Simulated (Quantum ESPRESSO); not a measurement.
# Core-hole calculation of the As K edge in As (R-3m)

Aim: the near-edge shape at the As K edge of As (R-3m), and what the core hole does to it.

Main program and level: Quantum ESPRESSO 7.5; X-ray absorption near-edge structure, plane-wave PAW PBEsol, one-electron final states by a Lanczos continued fraction.

The database entry behind the starting cell differs from later determinations by our own check (old inner coordinate), so it need not match the best structure at ambient conditions.

## 1. The structure

Symmetry: R-3m, No. 166, trigonal system. The conventional cell has a = 3.762 Å, b = 3.762 Å, c = 10.542 Å, α = 90.00°, β = 90.00°, γ = 120.00°. Nearest to As lie 3 As at 2.51 Å.

## 2. The field without a hole

The ground state comes first: it tells whether the system has a gap, which decides how the excited electron is treated.

The PAW data sets are made with ld1.x, with reconstruction data.

The input, scf.in:

```
&control
   calculation='scf', prefix='x', pseudo_dir='../pp', outdir='tmp', tprnfor=.true.
/
&system
   ibrav=0, nat=2, ntyp=2, nbnd=9
   ecutwfc=40, ecutrho=220
   occupations='smearing', smearing='mv', degauss=0.015
/
&electrons
   conv_thr=2.0e-08, electron_maxstep=120
   mixing_beta=0.5
/
ATOMIC_SPECIES
As3 1.0 As.pbesol-nx-kjpaw.UPF
As 1.0 As.pbesol-nx-kjpaw.UPF
CELL_PARAMETERS angstrom
  1.88079690 1.08587860 3.51406199
  -1.88079690 1.08587860 3.51406199
  0.00000000 -2.17175719 3.51406199
ATOMIC_POSITIONS crystal
As3  0.22600000 0.22600000 0.22600000
As   0.77400000 0.77400000 0.77400000
K_POINTS automatic
9 9 9 0 0 0
```

On the command line:

```sh
> OMP_NUM_THREADS=1 mpirun --oversubscribe --bind-to none -np 4 pw.x -nk 4 -in scf.in > scf.out
```

Log:

```text
     [... banner and references ...]
using ibrav=0 with symmetry is DISCOURAGED, use correct ibrav instead

     G-vector sticks info
     --------------------

     Using Slab Decomposition

     bravais-lattice index     =            0
     lattice parameter (alat)  =       7.8065  a.u.
     unit-cell volume          =     290.5899 (a.u.)^3
     number of atoms/cell      =            2
     number of atomic types    =            2
     number of electrons       =        10.00
     number of Kohn-Sham states=            9
     kinetic-energy cutoff     =      40.0000  Ry
     charge density cutoff     =     220.0000  Ry
     scf convergence threshold =      2.0E-08
     mixing beta               =       0.5000
     number of iterations used =            8  plain     mixing
     Exchange-correlation= SLA  PW   PSX  PSC
                           (   1   4  10   8   0   0   0)

     celldm(1)=   7.806459  celldm(2)=   0.000000  celldm(3)=   0.000000
     celldm(4)=   0.000000  celldm(5)=   0.000000  celldm(6)=   0.000000

     crystal axes: (cart. coord. in units of alat)
               a(1) = (   0.455289   0.262861   0.850656 )
               a(2) = (  -0.455289   0.262861   0.850656 )
               a(3) = (   0.000000  -0.525722   0.850656 )

     reciprocal axes: (cart. coord. in units 2 pi/alat)
               b(1) = (  1.098205  0.634049  0.391854 )
               b(2) = ( -1.098205  0.634049  0.391854 )
               b(3) = (  0.000000 -1.268098  0.391854 )

     PseudoPot. #1 for As:     Pseudo is Projector augmented-wave + core cor, Zval =  5.0

     PseudoPot. #2 for As:     Pseudo is Projector augmented-wave + core cor, Zval =  5.0

     atomic species   valence    mass     pseudopotential
     As3               5.00     1.00000     As( 1.00)
     As                5.00     1.00000     As( 1.00)

      6 Sym. Ops. (no inversion) found

   Cartesian axes

     site n.     atom                  positions (alat units)
         1        As3    tau(   1) = (  -0.0000000   0.0000000   0.5767451  )
         2        As     tau(   2) = (  -0.0000000   0.0000000   1.9752244  )

     number of k points=    85  Marzari-Vanderbilt smearing, width (Ry)=  0.0150
                       cart. coord. in units 2pi/alat
        k(    1) = (   0.0000000   0.0000000   0.0000000), wk =   0.0027435
        k(    2) = (   0.0000000  -0.1408997   0.0435394), wk =   0.0164609
        k(    3) = (   0.0000000  -0.2817995   0.0870787), wk =   0.0164609
        k(    4) = (   0.0000000  -0.4226992   0.1306181), wk =   0.0164609
        k(    5) = (   0.0000000  -0.5635989   0.1741574), wk =   0.0164609
[...]
k(   83) = (   0.8541592   0.4931491  -0.2176968), wk =   0.0164609
        k(   84) = (  -0.0000000  -0.0000000   0.5224723), wk =   0.0054870
        k(   85) = (  -0.0000000   1.1271978   0.1741574), wk =   0.0164609

     Dense  grid:    16021 G-vectors     FFT dimensions: (  40,  40,  40)

     Smooth grid:     9951 G-vectors     FFT dimensions: (  32,  32,  32)

     Initial potential from superposition of free atoms

     starting charge       9.9996, renormalised to      10.0000
     Starting wfcs are    8 randomized atomic wfcs +    1 random wfcs
     Checking if some PAW data can be deallocated...

     per-process dynamical memory:    20.5 Mb

     Self-consistent Calculation

     iteration #  1     ecut=    40.00 Ry     beta= 0.50
     Davidson diagonalization with overlap
     ethr =  1.00E-02,  avg # of iterations =  5.0

     Threshold (ethr) on eigenvalues was too large:
     Diagonalizing with lowered threshold

     Davidson diagonalization with overlap
     ethr =  1.08E-04,  avg # of iterations =  2.9

     total energy              =    -345.52666860 Ry
     estimated scf accuracy    <       0.01070004 Ry

     iteration #  2     ecut=    40.00 Ry     beta= 0.50
     Davidson diagonalization with overlap
[...]
13.3711

          k = 0.0000-0.4227 0.1306 (  1227 PWs)   bands (ev):

    -6.1339  -1.8344   4.6344   4.7853   6.3571   8.0499   8.7002   9.2758
    14.2762

          k = 0.0000-0.5636 0.1742 (  1242 PWs)   bands (ev):

    -5.1453  -3.2810   4.6317   4.6721   6.8581   7.3876   7.9455   8.9322
    15.6733

          k =-0.1220-0.0704 0.0871 (  1233 PWs)   bands (ev):

[...]
k =-0.1220-0.2113 0.1306 (  1240 PWs)   bands (ev):

[...]
k =-0.1220-0.3522 0.1742 (  1236 PWs)   bands (ev):

[...]
k =-0.1220-0.4931 0.2177 (  1238 PWs)   bands (ev):

[...]
k =-0.1220 0.6340-0.1306 (  1242 PWs)   bands (ev):

[...]
k =-0.1220 0.4931-0.0871 (  1238 PWs)   bands (ev):

[...]
k =-0.1220 0.3522-0.0435 (  1233 PWs)   bands (ev):

[...]
k =-0.1220 0.2113-0.0000 (  1227 PWs)   bands (ev):

[...]
k =-0.2440-0.1409 0.1742 (  1246 PWs)   bands (ev):

[...]
k =-0.2440 0.7045-0.0871 (  1246 PWs)   bands (ev):

[...]
k =-0.0000 0.2818 0.0435 (  1238 PWs)   bands (ev):

[...]
k =-0.1220 0.6340-0.0000 (  1243 PWs)   bands (ev):

[...]
k =-0.1220 0.4931 0.0435 (  1245 PWs)   bands (ev):

[...]
k =-0.1220 0.3522 0.0871 (  1237 PWs)   bands (ev):

[...]
k =-0.2440 0.8454-0.0000 (  1241 PWs)   bands (ev):

[...]
k =-0.2440 0.7045 0.0435 (  1240 PWs)   bands (ev):

[...]
k =-0.2440 0.5636 0.0871 (  1244 PWs)   bands (ev):

[...]
k = 0.6101 0.3522-0.3048 (  1245 PWs)   bands (ev):

[...]
k = 0.6101 0.2113-0.2612 (  1244 PWs)   bands (ev):

[...]
k = 0.6101 0.0704-0.2177 (  1246 PWs)   bands (ev):

[...]
k = 0.4881 0.2818-0.2177 (  1250 PWs)   bands (ev):

[...]
k = 0.4881 0.1409-0.1742 (  1244 PWs)   bands (ev):

[...]
k = 0.3661 0.2113-0.1306 (  1244 PWs)   bands (ev):

[...]
k =-0.0000 0.8454-0.0000 (  1244 PWs)   bands (ev):

[...]
k = 0.7321 0.4227-0.2612 (  1249 PWs)   bands (ev):

[...]
k = 0.7321 0.2818-0.2177 (  1241 PWs)   bands (ev):

[...]
k = 0.6101 0.3522-0.1742 (  1247 PWs)   bands (ev):

[...]
k =-0.0000-0.1409 0.4354 (  1248 PWs)   bands (ev):

[...]
k =-0.1220-0.0704 0.4789 (  1249 PWs)   bands (ev):

[...]
k =-0.1220 1.0567 0.1306 (  1241 PWs)   bands (ev):

[...]
k =-0.1220 0.9158 0.1742 (  1243 PWs)   bands (ev):

[...]
k = 0.8542 0.4931-0.2177 (  1237 PWs)   bands (ev):

    -5.7761  -2.2486   2.3110   4.4743   5.8344   9.9217  10.1020  12.1853
    14.1833

          k =-0.0000-0.0000 0.5225 (  1244 PWs)   bands (ev):

    -6.3725  -2.3747   5.6868   5.6868   6.8113   8.3153   8.3153   9.3569
    15.3425

          k =-0.0000 1.1272 0.1742 (  1236 PWs)   bands (ev):

    -6.1789  -2.4026   4.0411   5.3001   7.1035   8.5406   8.7976  10.6005
    15.1575

     the Fermi energy is     7.4663 ev

!    total energy              =    -345.52636197 Ry
     total all-electron energy =     -9037.579155 Ry
     estimated scf accuracy    <          5.1E-09 Ry
     smearing contrib. (-TS)   =       0.00016829 Ry
     internal energy E=F+TS    =    -345.52653026 Ry

     The total energy is F=E-TS. E is the sum of the following terms:
     one-electron contribution =       8.29357142 Ry
     hartree contribution      =       1.39960388 Ry
     xc contribution           =     -22.78530741 Ry
     ewald contribution        =     -26.59350357 Ry
     one-center paw contrib.   =    -305.84089459 Ry

     convergence has been achieved in   6 iterations

     Forces acting on atoms (cartesian axes, Ry/au):

     atom    1 type  1   force =    -0.00000000    0.00000000    0.01631217
     atom    2 type  2   force =     0.00000000   -0.00000000   -0.01631217

     Total force =     0.023069     Total SCF correction =     0.000037

     XML data file, charge density, pseudopotentials, collected wavefunctions

=------------------------------------------------------------------------------=
   JOB DONE.
=------------------------------------------------------------------------------=
```

The job ended after 3.9 s (4 MPI ranks of Intel Xeon Platinum 8488C (Sapphire Rapids), shared host; peak memory 0.07 GiB).

Absorbing atoms carry a label of their own (element plus a letter or digit), as the spectrum program needs them as separate species.

The mesh shows no gap, so the system is treated as a metal and the core electron is put at the Fermi level (neutral cell).

## 3. Spectrum without a core hole, As atom 1

Without a hole the spectrum is the empty density of states of the right symmetry on the absorber, weighted by matrix elements. It needs only the small cell and serves as the baseline.

The absorber has 3 As at 2.51 Å (pyramidal, site symmetry 3m).

The input, xspectra.in:

```
&input_xspectra
   calculation='xanes_dipole', edge='K'
   prefix='x', outdir='tmp', xiabs=1, xe0=7.4663
   xonly_plot=.false., x_save_file='xanes.sav'
   xniter=3000, xcheck_conv=20, xerror=0.005
   xcoordcrys=.false., xepsilon(1)=1, xepsilon(2)=0, xepsilon(3)=0
/
&plot
   xnepoint=501, xemin=-10, xemax=70, terminator=.true., cut_occ_states=.true.
   xgamma=0.4
/
&pseudos
   filecore='../As.wfc'
/
&cut_occ
   cut_desmooth=0.1, cut_stepl=0.05, cut_stepu=0.05, cut_ierror=1e-5
/
8 8 8 0 0 0
```

On the command line:

```sh
> OMP_NUM_THREADS=1 mpirun --oversubscribe --bind-to none -np 4 xspectra.x -nk 4 -in xspectra.in > xspectra.out
```

Log:

```text
     [... banner and references ...]
Reading input_file

     calculation: xanes_dipole

     xepsilon  [cartesian coordinates]:   1.000000   0.000000   0.000000

     xonly_plot: FALSE
        => complete calculation: Lanczos + spectrum plot

     filecore (core-wavefunction file): ../As.wfc

     main plot parameters:
        cut_occ_states: TRUE
        gamma_mode:  constant
        -> using xgamma [eV]:  0.40
        xemin [eV]: -10.00
        xemax [eV]:  70.00
        xnepoint:  501
        xe0 [eV]:   7.466300 (energy zero read in input file)

[...]
x_save_file name:
     ->  xanes.sav
     x_save_file version:  2

     ... End STEP 1 ...

     ... Begin STEP 2 ...

     The spectrum is calculated using the following parameters:
        xe0 [eV]:    7.4663
        the occupied states are elimintate from the spectrum
        xemin [eV]: -10.00
        xemax [eV]:  70.00
        xnepoint:  501
        constant broadening parameter [eV]:    0.400
        Core level energy [eV]: -0.1187E+05
         (from electron binding energy of neutral atoms in X-ray data booklet)

     Cross-section successfully written in xanes.dat

     ... End STEP 2 ...

                                END JOB XSpectra
```

Run time: 42 s. Hardware: 4 MPI ranks; peak memory 0.08 GiB; 2.8 min of CPU time.

The core hole lives too briefly for so narrow a line (tabulated full width 2.1 eV). The run keeps xgamma small, and the tables are broadened afterwards: Lorentzian half width 1.07 eV up to 4 eV, rising linearly to 1.75 eV at 25 eV (not a setting of the program: the run's 0.4 eV curve was folded afterwards with a further Lorentzian).

The As K spectrum, As atom 1, no core hole (energy from the energy zero of the input (xe0, at the border of filled and empty states); intensity scaled to a mean of 1 over the first 20 eV; folded afterwards to Lorentzian half width 1.07 eV up to 4 eV, rising linearly to 1.75 eV at 25 eV; the points at xe0, where the cut of filled states can leave a spike, are interpolated; polarised curves are means over the symmetry-equivalent atoms):

```tsv
E (eV)	isotropic	ε ⊥ c	ε ∥ c
-2.0	0.21	0.21	0.20
-1.4	0.27	0.27	0.27
-0.8	0.37	0.37	0.37
-0.2	0.55	0.55	0.55
0.4	0.82	0.83	0.82
1.0	1.16	1.18	1.14
1.6	1.42	1.43	1.41
2.2	1.56	1.56	1.56
2.8	1.62	1.66	1.56
3.4	1.63	1.71	1.49
4.0	1.56	1.64	1.41
4.6	1.44	1.49	1.34
5.2	1.35	1.36	1.33
5.8	1.26	1.24	1.32
6.4	1.16	1.12	1.23
7.0	1.01	1.00	1.05
7.6	0.86	0.87	0.83
8.2	0.76	0.79	0.68
8.8	0.71	0.75	0.62
9.4	0.70	0.74	0.61
10.0	0.73	0.78	0.64
10.6	0.78	0.83	0.69
11.2	0.83	0.87	0.74
11.8	0.86	0.91	0.78
12.4	0.89	0.93	0.81
13.0	0.89	0.92	0.83
13.6	0.87	0.88	0.83
14.2	0.83	0.83	0.83
14.8	0.81	0.80	0.83
15.4	0.81	0.79	0.85
16.0	0.82	0.80	0.87
16.6	0.83	0.80	0.89
17.2	0.84	0.81	0.89
17.8	0.84	0.81	0.89
18.4	0.82	0.80	0.88
19.0	0.81	0.78	0.86
19.6	0.80	0.78	0.84
20.2	0.80	0.79	0.82
20.8	0.80	0.80	0.80
21.4	0.80	0.80	0.80
22.0	0.80	0.80	0.80
22.6	0.79	0.79	0.80
23.2	0.79	0.78	0.81
23.8	0.79	0.78	0.81
24.4	0.78	0.77	0.80
25.0	0.78	0.77	0.78
25.6	0.77	0.77	0.78
26.2	0.78	0.77	0.78
26.8	0.77	0.76	0.79
27.4	0.76	0.75	0.79
28.0	0.76	0.74	0.79
28.6	0.76	0.74	0.81
29.2	0.78	0.75	0.82
29.8	0.79	0.77	0.83
30.4	0.80	0.79	0.83
31.0	0.81	0.81	0.83
31.6	0.82	0.82	0.82
```

Main maxima below 30 eV (height): 3.3 eV (1.64) and 12.7 eV (0.89). A K edge sees empty p states on the absorber.

## 4. Supercell without a hole, the energy reference

The photon energy needs a difference of total energies, so the cell and mesh of the coming hole run are first run without a hole.

The input, scf.in:

```
&control
   calculation='scf', prefix='x', pseudo_dir='../pp', outdir='tmp', tprnfor=.true.
/
&system
   ibrav=0, nat=8, ntyp=1, nbnd=24
   ecutwfc=40, ecutrho=220
   occupations='smearing', smearing='mv', degauss=0.015
/
&electrons
   conv_thr=8.0e-08, electron_maxstep=120
   mixing_beta=0.5
/
ATOMIC_SPECIES
As 1.0 As.pbesol-nx-kjpaw.UPF
CELL_PARAMETERS angstrom
  0.00000000 -4.34351438 -3.51406199
  -3.76159380 2.17175719 -3.51406199
  3.76159380 2.17175719 -3.51406199
ATOMIC_POSITIONS crystal
As   0.77400000 0.77400000 0.77400000
As   0.27400000 0.27400000 0.77400000
As   0.27400000 0.77400000 0.27400000
As   0.77400000 0.27400000 0.27400000
As   0.22600000 0.22600000 0.22600000
As   0.72600000 0.72600000 0.22600000
As   0.72600000 0.22600000 0.72600000
As   0.22600000 0.72600000 0.72600000
K_POINTS automatic
5 5 5 0 0 0
```

On the command line:

```sh
> OMP_NUM_THREADS=1 mpirun --oversubscribe --bind-to none -np 4 pw.x -nk 4 -in scf.in > scf.out
```

Log:

```text
     [... banner and references ...]
[banner, memory and clock lines left out]
Found identity + (  0.5000 -0.5000  0.0000) symmetry
     This is a supercell, fractional translations are disabled
     using ibrav=0 with symmetry is DISCOURAGED, use correct ibrav instead

     G-vector sticks info

     bravais-lattice index     =            0
     lattice parameter (alat)  =      10.5579  a.u.
     unit-cell volume          =    1162.3594 (a.u.)^3
[...]
atom    1 type  1   force =     0.00000000    0.00000000    0.01672142
     atom    2 type  1   force =    -0.00000408   -0.00000236    0.01671496
     atom    3 type  1   force =     0.00000408   -0.00000236    0.01671496
[...]
atom    7 type  1   force =    -0.00000408    0.00000236   -0.01671496
     atom    8 type  1   force =    -0.00000000   -0.00000471   -0.01671496

     Total force =     0.047282     Total SCF correction =     0.000186

     XML data file, charge density, pseudopotentials, collected wavefunctions
[key lines of the parts left out:]
!    total energy              =   -1382.10237082 Ry
the Fermi energy is     7.5795 ev
convergence has been achieved in   6 iterations
```

Elapsed: 7.8 s, on 4 MPI ranks; peak memory 0.1 GiB.

Reference energy: -491850.072 eV with the cores included.

## 5. The atom with a core hole

The frozen core must hold the hole, so the absorber gets a data set of its own.

The input, As.pbesol-nx-kjpaw-1sch.ld1.in:

```
&input
   title='As', zed=33., rel=1, iswitch=3, dft='PBESOL',
   config='1s1 2s2 2p6 3s2 3p6 4s2 4p4 3d10 4d-1'
/
&inputp
   file_pseudopw='As.pbesol-nx-kjpaw-1sch.UPF', author='',
   lpaw=.true.,
   pseudotype=3,
   lloc=2,
   which_augfun='PSQ',
   rmatch_augfun_nc=.true.,
   nlcc=.true.,
   new_core_ps=.true.,
   rcore=1.5,
   tm=.true.,
   zval=6,
   lgipaw_reconstruction=.true., use_paw_as_gipaw=.true.
/
5
4S  1  0  2.00  0.00  1.60  1.80  0.0
4S  1  0  0.00  0.40  1.60  1.80  0.0
4P  2  1  4.00  0.00  1.60  2.00  0.0
4P  2  1  0.00  2.00  1.60  2.00  0.0
4D  3  2  -2.00  0.50  2.00  2.00  0.0
```

On the command line:

```sh
> ld1.x < As.pbesol-nx-kjpaw-1sch.ld1.in > As.pbesol-nx-kjpaw-1sch.ld1.out
```

Log:

```text
     [... banner and references ...]
PAW data will be used for GIPAW calculation
     --------------------------- All-electron run ----------------------------

     As
     scalar relativistic calculation

     atomic number is 33.00
     dft =PBESOL   lsd =0 sic =0 latt =0  beta=0.20 tr2=1.0E-14
     Exchange-correlation= PBESOL
                           (   1   4  10   8   0   0   0)
     mesh =1209 r(mesh) =  99.83237 a.u. xmin = -7.00 dx = 0.01250
     1 Ry =  13.60569312 eV, c = 137.03599908

     n l     nl                  e(Ry)          e(Ha)          e(eV)
     1 0     1S 1( 1.00)      -889.5694      -444.7847    -12103.2087
     2 0     2S 1( 2.00)      -115.7467       -57.8733     -1574.8138
     2 1     2P 1( 6.00)      -103.5934       -51.7967     -1409.4601
[...]
3 2     3D 1(10.00)        -3.9504        -1.9752       -53.7475

     final scf error:  6.2E-15 reached in  31 iterations

     Etot =   -3643.894668 Ry,   -1821.947334 Ha,  -49577.712623 eV

     Ekin =    3702.059705 Ry,    1851.029852 Ha,   50369.088265 eV
     Encl =   -9005.775712 Ry,   -4502.887856 Ha, -122529.820678 eV
     Eh   =    1804.960086 Ry,     902.480043 Ha,   24557.733026 eV
     Exc  =    -145.138746 Ry,     -72.569373 Ha,   -1974.713237 eV

     normalization and overlap integrals

     s(1S/1S) =  1.000000  <r> =   0.0451  <r2> =    0.0027  r(max) =   0.0296
     s(1S/2S) = -0.005499
     s(1S/3S) = -0.002102
     s(1S/4S) = -0.000664
     s(2S/2S) =  1.000000  <r> =   0.1985  <r2> =    0.0464  r(max) =   0.1659
[...]
s(2P/2P) =  1.000000  <r> =   0.1717  <r2> =    0.0361  r(max) =   0.1325
     s(2P/3P) = -0.001029
     s(2P/4P) = -0.000253
     s(3S/3S) =  1.000000  <r> =   0.5809  <r2> =    0.3885  r(max) =   0.5109
[...]
Ekin =    3702.059705 Ry,    1851.029852 Ha,   50369.088265 eV
     Encl =   -9005.775712 Ry,   -4502.887856 Ha, -122529.820678 eV
     Eh   =    1804.960086 Ry,     902.480043 Ha,   24557.733026 eV
     Exc  =    -145.138746 Ry,     -72.569373 Ha,   -1974.713237 eV

     normalization and overlap integrals

[...]
s(2S/4S) = -0.000388
     s(2P/2P) =  1.000000  <r> =   0.1717  <r2> =    0.0361  r(max) =   0.1325
     s(2P/3P) = -0.001029
     s(2P/4P) = -0.000253
     s(3S/3S) =  1.000000  <r> =   0.5809  <r2> =    0.3885  r(max) =   0.5109
     s(3S/4S) = -0.000234
     s(3P/3P) =  1.000000  <r> =   0.5911  <r2> =    0.4100  r(max) =   0.5046
     s(3P/4P) = -0.000164
     s(4S/4S) =  1.000000  <r> =   1.8144  <r2> =    3.7866  r(max) =   1.5349
     s(4P/4P) =  1.000000  <r> =   2.2954  <r2> =    6.2301  r(max) =   1.8058
     s(3D/3D) =  1.000000  <r> =   0.6290  <r2> =    0.4951  r(max) =   0.4509

     ------------------------ End of All-electron run ------------------------

     ---------------------- Testing the pseudopotential ----------------------

     As
     scalar relativistic calculation

     atomic number is 33.00   valence charge is  6.00
     dft = SLA  PW   PSX  PSC   lsd =0 sic =0 latt =0  beta=0.20 tr2=1.0E-14
     mesh =1209 r(mesh) =  99.83237 xmin = -7.00 dx = 0.01250

     n l     nl             e AE (Ry)        e PS (Ry)    De AE-PS (Ry)
     1 0     4S   1( 2.00)       -1.24260       -1.24260        0.00000
     2 1     4P   1( 4.00)       -0.48120       -0.48120        0.00000

     eps = 3.5E-15  iter =  3

     Etot =   -3643.894668 Ry,   -1821.947334 Ha,  -49577.712623 eV
     Etotps =  -158.544654 Ry,     -79.272327 Ha,   -2157.109911 eV

     Ekin =      32.280869 Ry,      16.140435 Ha,     439.203604 eV
     Encl =     -61.012117 Ry,     -30.506059 Ha,    -830.112145 eV
     Ehrt =      15.325337 Ry,       7.662668 Ha,     208.511827 eV
     Ecxc =    -145.138743 Ry,     -72.569372 Ha,   -1974.713198 eV
     (Ecc =      -5.735659 Ry,      -2.867829 Ha,     -78.037613 eV)

     ---------------------- End of pseudopotential test ----------------------
```

Elapsed: 0.89 s, on 1 MPI rank; peak memory 0.13 GiB.

Removing the core electron and adding it to the valence shell costs the free atom 11898.5 eV.

[end of part 1 of 4]

[Banner, clock and machine lines of the logs are left out without a mark of their own.]

[Logs are printed without paths, hosts, clocks, repeated set-up lines and the standing remarks that a program may print on its own settings, such as how far it seeks lower states.]

[Hosts, paths, dates, database ids (printed as entryN), source tags and the programs' standing remarks are cut or masked in the printed files.]

[Lists of maxima count a maximum above −3 eV only where it reaches 4 % of the highest in the window and stands out from its surroundings by 2 % of it (1.5 % where it reaches 55 %); shoulders and weaker maxima are passed over, and of the rest the first, up to two pre-edge ones and the few strongest are named.]
